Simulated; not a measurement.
# From HSE06 to G0W0: Bi2Te2Pb2S3 (P-3m1)

Aim: the quasiparticle gap of Bi2Te2Pb2S3 (P-3m1), starting from HSE06.

Program: the unnamed code. Level of theory: HSE06, then G0W0 on it, plane waves, PAW. Results are calculated unless marked as measured.

## Step 1: Starting point

Symmetry: P-3m1, No. 164, trigonal system. The conventional cell has a = 4.258 Å, b = 4.258 Å, c = 16.943 Å, α = 90.00°, β = 90.00°, γ = 120.00°. Nearest to Bi lie 3 S at 3.02 Å and 3 Te at 3.04 Å. Te has 3 Bi at 3.04 Å nearest. Pb has 6 S at 2.99 to 3.00 Å nearest. Nearest to S lie 3 Pb at 2.99 Å and 3 Bi at 3.02 Å. S has 6 Pb at 3.00 Å nearest. Farther neighbours and most contacts between anions are not listed.

The cell and positions come from the Crystallography Open Database and are kept as given unless a step says otherwise. Spin-orbit coupling is left out unless a step names it. The default PAW set here is soft_2. Its files were made with PBE.

## Step 2: The starting point: HSE06

HSE06 mixes in a quarter of exact exchange at short range.

This step: DFT, HSE06, plane waves, PAW.

The input, input.yaml:

```yaml
crystal:
  lattice:
    - [4.25788, 0.0, 0.0]
    - [-2.12894, 3.6874322463, 0.0]
    - [0.0, 0.0, 16.9431]
  atoms:
    - { symbol: Bi, position: [0.0, 0.0, 0.19477] }
    - { symbol: Bi, position: [0.0, 0.0, 0.80523] }
    - { symbol: Te, position: [0.3333333333, 0.6666666667, 0.9106] }
    - { symbol: Te, position: [0.6666666667, 0.3333333333, 0.0894] }
    - { symbol: Pb, position: [0.3333333333, 0.6666666667, 0.60123] }
    - { symbol: Pb, position: [0.6666666667, 0.3333333333, 0.39877] }
    - { symbol: S, position: [0.3333333333, 0.6666666667, 0.29817] }
    - { symbol: S, position: [0.6666666667, 0.3333333333, 0.70183] }
    - { symbol: S, position: [0.0, 0.0, 0.5] }
kpoints:
  mp_grid: { grid: [6, 6, 2] }
  band_path:
    path:
      - [0.0, 0.0, 0.0]
      - [0.5, 0.0, 0.0]
      - [0.33333333, 0.33333333, 0.0]
      - [0.0, 0.0, 0.5]
      - [0.5, 0.0, 0.5]
      - [0.33333333, 0.33333333, 0.5]
    npoints: 1
hamiltonian:
  xc: hse06
scf:
  occupations: { method: fixed }
  n_extra_bands: 7
output:
  eigenvalues: true
```

On the command line:

```console
> dft run input.yaml --threads 3 --pin off --max-ram 64512MiB --backend cuda --events-out ev --progress --plain --runs-dir out --devices 1 --max-vram 24GiB  # rebuilt from the run's record
```

Numbers of over 12 decimals in the logs are rounded to 6 here.

The program printed:

```text
scf.n_extra_bands = 7 over 54 filled bands (N_el = 108.0): the run solves 61 bands
GPUs: using 1 of 1 available (devices: 1).
Engine: dft, x86_64-unknown-linux-gnu
Pseudopotentials: kind: paw
Pseudopotential: Bi, paw, valence charge 15, recommended cutoff 420 eV (normal), Bi.paw
Pseudopotential: Te, paw, valence charge 16, recommended cutoff 420 eV (normal), Te.paw
Pseudopotential: Pb, paw, valence charge 14, recommended cutoff 420 eV (normal), Pb.paw
Pseudopotential: S, paw, valence charge 6, recommended cutoff 420 eV (normal), S.paw
Functional definition: HSE06
  parameter a = 0.25
  parameter omega = 0.11/bohr
  exchange = pbe_x - a*pbe_x_sr(omega) + a*exact_x_sr(omega)
  correlation = pbe_c
davidson cushion auto → on  (no smearing: the cushion is to keep the highest requested band from converging to the state above it; pin scf.eigensolver.cushion to override)
device memory: the entry about to start is reckoned to put 4.4 GiB on a device that reports 62.2 GiB free (of which the cap on the GPU budget leaves the run 24.0 GiB)
GPU FFT provider: cuFFT
GPU libraries: cuBLAS 13.8.2, cuFFT 12.4.0, cuSOLVER 12.3.4
Crystal: 9 atoms, lattice volume = 266.018 Å³
Basis set: ecut = 420 eV, 5175 PW (Γ)
Bands: 61, of which v1, the nominal top of the filled ones, is band 54 counted from 1 (53 counted from 0)
Symmetry: 12 space group operations
Space group: P-3m1 (ITA 164), of the structure as read, at distance tolerance 6.4e-5 Å
k-points: 14 of 72
Non-local potential: Bi, projectors of the file, l = 0: 2, l = 1: 2, l = 2: 2, l = 3: 2
Non-local potential: Te, projectors of the file, l = 0: 2, l = 1: 2, l = 2: 2, l = 3: 2
Non-local potential: Pb, projectors of the file, l = 0: 2, l = 1: 2, l = 2: 2, l = 3: 2
Non-local potential: S, projectors of the file, l = 0: 2, l = 1: 2, l = 2: 2
PAW form: soft (Blöchl's): semilocal exchange-correlation on the pseudo side does not see the compensation charge
PAW frozen core: Bi, regenerated for the run's functional, and the local potential with it (the file was generated under x = pbe(κ = 0.804, μ = 0.219515), c = pbe(β = 0.066725))
PAW frozen core: Te, regenerated for the run's functional, and the local potential with it (the file was generated under x = pbe(κ = 0.804, μ = 0.219515), c = pbe(β = 0.066725))
PAW frozen core: Pb, regenerated for the run's functional, and the local potential with it (the file was generated under x = pbe(κ = 0.804, μ = 0.219515), c = pbe(β = 0.066725))
PAW frozen core: S, regenerated for the run's functional, and the local potential with it (the file was generated under x = pbe(κ = 0.804, μ = 0.219515), c = pbe(β = 0.066725))
PAW one-centre angular grid: Bi, 590 points (default); XC on 64 Gauss nodes
PAW one-centre angular grid: Te, 590 points (default); XC on 64 Gauss nodes
PAW one-centre angular grid: Pb, 590 points (default); XC on 64 Gauss nodes
PAW one-centre angular grid: S, 110 points (default); XC on 64 Gauss nodes
Initial density: superposition of atomic densities (neutral atoms: chi_scale 0, normalization atom), corrected by the library's trained network
Initial wavefunctions: pseudopotential atomic-orbital guess
GPU buffer pool allocated for 108000 grid points (all kernels)
GPU transforms: local potential and band sums: pruned to the plane-wave sphere, on 30×30×120
Functional: x = pbe(κ = 0.804, μ = 0.219515), c = pbe(β = 0.066725), warm-up for x = pbe(κ = 0.804, μ = 0.219515) + 0.25 (exact − pbe) at short range (hse, ω = 0.207870 Å⁻¹), c = pbe(β = 0.066725); HSE06 as pw.x's `hse` composes it (authors' and Libxc's form: `xc: wpbeh`)
SCF iter   1: F=—  HF=-65275.651759 eV  |F-HF|=—  |Δ(HF+E_count)|=         —  Δρ=1.02e-3  dr2=3.69e-3  ethr=1.77e-3  ⟨swp⟩=6.6  Hψ=3636  notcnv=0
preconditioner: auto → none  [insulator: Δε(μ)=0.379 eV  Ē_g=11.039 eV  n_scr=66 (ndim 8)  ℏωp=18.8 eV  f_vac=0.010]
SCF iter   2: F=—  HF=-65275.657543 eV  |F-HF|=—  |Δ(HF+E_count)|=   5.78e-3  Δρ=6.20e-4  dr2=7.24e-3  ethr=3.41e-6  ⟨swp⟩=7.2  Hψ=3591  notcnv=0  defer=7
SCF iter   3: F=—  HF=-65275.659538 eV  |F-HF|=—  |Δ(HF+E_count)|=   2.00e-3  Δρ=7.57e-4  dr2=3.51e-2  ethr=3.41e-6  ⟨swp⟩=5.1  Hψ=2298  notcnv=0  recentre
SCF iter   4: F=—  HF=-65275.657050 eV  |F-HF|=—  |Δ(HF+E_count)|=   2.49e-3  Δρ=3.51e-4  dr2=9.66e-4  ethr=3.41e-6  ⟨swp⟩=4.1  Hψ=2110  notcnv=0
SCF iter   5: F=—  HF=-65275.657178 eV  |F-HF|=—  |Δ(HF+E_count)|=   1.28e-4  Δρ=1.69e-4  dr2=1.23e-4  ethr=8.95e-7  ⟨swp⟩=3.0  Hψ=1978  notcnv=0
iter 6 solved again at ethr=9.84e-9 eV; its pass at ethr=1.14e-7 eV (dr2=1.06e-5 eV) is discarded
SCF iter   6: F=-65275.657232 eV  HF=-65275.657223 eV  |F-HF|=9.40e-6  |Δ(HF+E_count)|=   4.47e-5  Δρ=7.47e-5  dr2=1.06e-5  ethr=9.84e-9  ⟨swp⟩=3.4  Hψ=4055  notcnv=0
SCF 1 stopped early in 6 iterations: F = -65275.657232 eV  dr2 = 1.06e-5
  greatest PAW one-centre occupation: 0.998 electrons in one spin orbital (limit 2), on the Te atom at site 3 (counted from 0), in its partial waves of l = 2
device memory: the entry about to start is reckoned to put 5.2 GiB (of the 5.3 GiB reckoned in all, the device holds 0.1 GiB already) on a device that reports 62.1 GiB free (of which the cap on the GPU budget leaves the run 23.9 GiB)
GPU FFT provider: cuFFT
GPU libraries: cuBLAS 13.8.2, cuFFT 12.4.0, cuSOLVER 12.3.4
Initial density: handed on by an earlier stage of this run
Initial wavefunctions: those handed on with the density
GPU buffer pool allocated for 108000 grid points (all kernels)
GPU transforms: local potential and band sums: pruned to the plane-wave sphere, on 30×30×120
Functional: x = pbe(κ = 0.804, μ = 0.219515) + 0.25 (exact − pbe) at short range (hse, ω = 0.207870 Å⁻¹), c = pbe(β = 0.066725); HSE06 as pw.x's `hse` composes it (authors' and Libxc's form: `xc: wpbeh`)
Exchange kernel: α = 0.2500, screened, ω = 0.2079 Å⁻¹, Wigner–Seitz truncation, v(0) = 1046.8745 eV·Å³, q-mesh 6×6×2, nearest image of the exchange supercell L = 25.55 Å, pair-density grid 20×20×75, without the augmentation charges, whose exchange is taken in its separable form by FFT convolution over the k-point mesh (sized by the pseudopotential files, 25×25×120 at the most), smooth part of the exact exchange by density-matrix convolution in up to 12.43 GiB of GPU memory as planned if the GPU has room (build and FFT work areas not counted)
Frozen-core exchange: fock
SCF iter   1: F=—  HF=-65300.615952 eV  |F-HF|=—  |Δ(HF+E_count)|=         —  Δρ=4.91e-3  dr2=6.84e-2  ethr=9.82e-8  ⟨swp⟩=9.8  Hψ=5708  notcnv=0
preconditioner: auto → none  [insulator: Δε(μ)=0.779 eV  Ē_g=12.508 eV  n_scr=66 (ndim 8)  ℏωp=18.8 eV  f_vac=0.010]
SCF iter   2: F=—  HF=-65300.613609 eV  |F-HF|=—  |Δ(HF+E_count)|=   2.34e-3  Δρ=2.51e-3  dr2=1.66e-1  ethr=9.82e-8  ⟨swp⟩=7.6  Hψ=4404  notcnv=0  recentre
SCF iter   3: F=—  HF=-65300.616987 eV  |F-HF|=—  |Δ(HF+E_count)|=   3.38e-3  Δρ=3.00e-3  dr2=2.02e-1  ethr=9.82e-8  ⟨swp⟩=8.0  Hψ=4442  notcnv=0
SCF iter   4: F=—  HF=-65300.597195 eV  |F-HF|=—  |Δ(HF+E_count)|=   1.98e-2  Δρ=8.73e-4  dr2=7.69e-3  ethr=9.82e-8  ⟨swp⟩=7.2  Hψ=4047  notcnv=0
SCF iter   5: F=—  HF=-65300.622079 eV  |F-HF|=—  |Δ(HF+E_count)|=   2.49e-2  Δρ=8.69e-4  dr2=2.01e-3  ethr=9.82e-8  ⟨swp⟩=5.4  Hψ=3919  notcnv=0
SCF iter   6: F=—  HF=-65300.621577 eV  |F-HF|=—  |Δ(HF+E_count)|=   5.02e-4  Δρ=2.70e-4  dr2=2.74e-4  ethr=9.82e-8  ⟨swp⟩=4.0  Hψ=2886  notcnv=0
SCF iter   7: F=—  HF=-65300.622311 eV  |F-HF|=—  |Δ(HF+E_count)|=   7.34e-4  Δρ=1.68e-4  dr2=1.96e-4  ethr=9.82e-8  ⟨swp⟩=4.0  Hψ=2803  notcnv=0
SCF iter   8: F=-65300.622268 eV  HF=-65300.622278 eV  |F-HF|=1.03e-5  |Δ(HF+E_count)|=   3.36e-5  Δρ=5.32e-5  dr2=2.17e-5  ethr=9.82e-8  ⟨swp⟩=3.9  Hψ=2201  notcnv=0
SCF 2 stopped early in 8 iterations: F = -65300.622268 eV  dr2 = 2.17e-5
hybrid outer 1: dexx = +2.961e-2 eV, tail = 2.06e-4 eV
GPU FFT provider: cuFFT
GPU libraries: cuBLAS 13.8.2, cuFFT 12.4.0, cuSOLVER 12.3.4
GPU buffer pool allocated for 108000 grid points (all kernels)
GPU transforms: local potential and band sums: pruned to the plane-wave sphere, on 30×30×120
Exchange kernel: α = 0.2500, screened, ω = 0.2079 Å⁻¹, Wigner–Seitz truncation, v(0) = 1046.8745 eV·Å³, q-mesh 6×6×2, nearest image of the exchange supercell L = 25.55 Å, pair-density grid 20×20×75, without the augmentation charges, whose exchange is taken in its separable form by FFT convolution over the k-point mesh (sized by the pseudopotential files, 25×25×120 at the most), smooth part of the exact exchange by density-matrix convolution in up to 12.43 GiB of GPU memory as planned if the GPU has room (build and FFT work areas not counted)
Frozen-core exchange: fock
SCF iter   1: F=—  HF=-65300.621388 eV  |F-HF|=—  |Δ(HF+E_count)|=         —  Δρ=3.75e-5  dr2=1.17e-5  ethr=9.52e-7  ⟨swp⟩=2.1  Hψ=1891  notcnv=0
preconditioner: auto → none  [insulator: Δε(μ)=0.794 eV  Ē_g=12.494 eV  n_scr=66 (ndim 8)  ℏωp=18.8 eV  f_vac=0.011]
SCF iter   2: F=—  HF=-65300.621392 eV  |F-HF|=—  |Δ(HF+E_count)|=   3.66e-6  Δρ=1.99e-5  dr2=1.19e-6  ethr=8.37e-9  ⟨swp⟩=4.2  Hψ=2898  notcnv=0
SCF iter   3: F=—  HF=-65300.621393 eV  |F-HF|=—  |Δ(HF+E_count)|=   1.63e-6  Δρ=8.82e-6  dr2=6.99e-7  ethr=8.60e-10  ⟨swp⟩=4.9  Hψ=2547  notcnv=0
iter 4 solved again at ethr=1.53e-11 eV; its pass at ethr=6.16e-10 eV (dr2=1.65e-8 eV) is discarded
SCF iter   4: F=-65300.621393 eV  HF=-65300.621393 eV  |F-HF|=1.20e-8  |Δ(HF+E_count)|=   1.07e-7  Δρ=2.43e-6  dr2=2.09e-8  ethr=1.53e-11  ⟨swp⟩=4.6  Hψ=4560  notcnv=0
SCF 3 converged in 4 iterations: F = -65300.621393 eV  dr2 = 2.09e-8
hybrid outer 2: dexx = +1.704e-6 eV, tail = 7.40e-8 eV, Δε = 2.41e-3 eV (about 8.11e-5 eV left of the loop's levels)
device memory: the entry about to start is reckoned to put 1.5 GiB on a device that reports 62.2 GiB free (of which the cap on the GPU budget leaves the run 24.0 GiB)
NSCF: frozen V_eff on 6 k-points
hybrid SCF converged: 2 outer / 12 inner (+6 warm-up), last move |dexx| = 1.70e-6 eV, tail = 7.40e-8 eV
Stability not checked: this state was not tested for a lower state beside it, because the functional holds exact exchange (a hybrid, or Hartree-Fock), whose exchange loop this test does not read (fock_operator; see scf.lower_state_search)
Free energy (F): -65300.621393 eV
Frozen-core exchange: fock
Harris-Foulkes:  -65300.621393 eV  (|F-HF|=1.20e-8)
Internal energy: -65300.621393 eV  (E = F + TS)
E sigma→0 (E₀):  -65300.621393 eV
Fermi energy:    8.021725 eV
--- Per-component energies (eV) ---
  E_band       = -1074.056904
  E_kinetic    = 1848.596452
  E_local      = -8702.124079  (includes V_loc(G=0)·N_el)
  E_nonlocal   = 1288.515089
  E_hartree    = 3858.379136
  E_xc         = -1029.503912
  E_vxc        = -820.742461  (∫ρ·V_xc dr)
  E_exx        = -256.006678  (= α·E_x^exact, valence–valence)
  E_paw        = -53285.628939  (= ΣΔE_a)
  E_vpaw       = -1893.045533  (= ΣTr[D̂ρ^β])
  E_aug_tail   = -0.001148  (compensation charges beyond the density's cutoff)
  E_ewald      = -9023.170577
  E_core_change = 0.323263  (= ΣΔE_core)
  E_smearing   = -0.000000  (= −TS)
  E_closure    = 0.000000  (closes the sum)
  Σ components = -65300.621393   (vs F -65300.621393, Δ=0.00e0)
--- Band table (eV; the first three rows and the last of 14) ---
  k-point 0: bands = [... 50 lower, 7.0496, 7.0496, 7.1059, 8.0217, 8.8158, 9.7280, 9.9230, 9.9230, ... 3 higher]
  k-point 1: bands = [... 50 lower, 7.0405, 7.0405, 7.4279, 7.7477, 9.1441, 9.4431, 10.0607, 10.0607, ... 3 higher]
  k-point 2: bands = [... 50 lower, 6.9026, 6.9142, 6.9959, 7.6177, 9.6010, 9.9812, 10.3735, 10.6311, ... 3 higher]
  k-point 13: bands = [... 50 lower, 6.5604, 6.6285, 6.7182, 6.7182, 10.4658, 10.4658, 10.9251, 11.2409, ... 3 higher]
```

The job ended after 63 s (1 × NVIDIA H100 80GB HBM3 (shared by 3 runs) with 3 threads of AMD EPYC 7R13 (Zen 3), shared host; peak memory 2.2 GiB).

Reading the cycles: dr2 is the Hartree energy of the density residual (eV), the measure of convergence; HF is the Harris–Foulkes estimate of the energy, which meets the free energy F at convergence.

This step gave:

```yaml
gap: 0.7941 eV
valence_top_at: Γ
conduction_bottom_at: Γ
least_direct_gap: 0.7941 eV
exact_exchange_fraction: 0.25
```

Over mesh and listed points the gap is 0.794 eV, direct, at k = Γ.

[end of part 1 of 2]

[Paths, hosts, dates, memory and timing lines, banners, echoed tables and standing remarks are left out of the program output.]

[Logs are printed without paths, hosts, clocks, repeated set-up lines and the standing remarks that a program may print on its own settings, such as how far it seeks lower states.]

[Runs of the session that timed out or met a known fault of the program may be left out.]

[Cells called generated may have been cut or substituted from an entry of the Crystallography Open Database or the Materials Project.]

[Hosts, paths, dates, database ids (printed as entryN), source tags and the programs' standing remarks are cut or masked in the printed files.]

[Where an RPA ε∞ is given, it is that of the G0W0 mesh and is not shown converged in it. Names of k-points follow the symmetry that the program found, which can be lower than the space group named. Band edges on a path are those of the sampled points; other points can move an edge, and change direct to indirect where valleys lie close.]

[Hybrid gaps are those of their k-mesh and are not shown converged in it.]
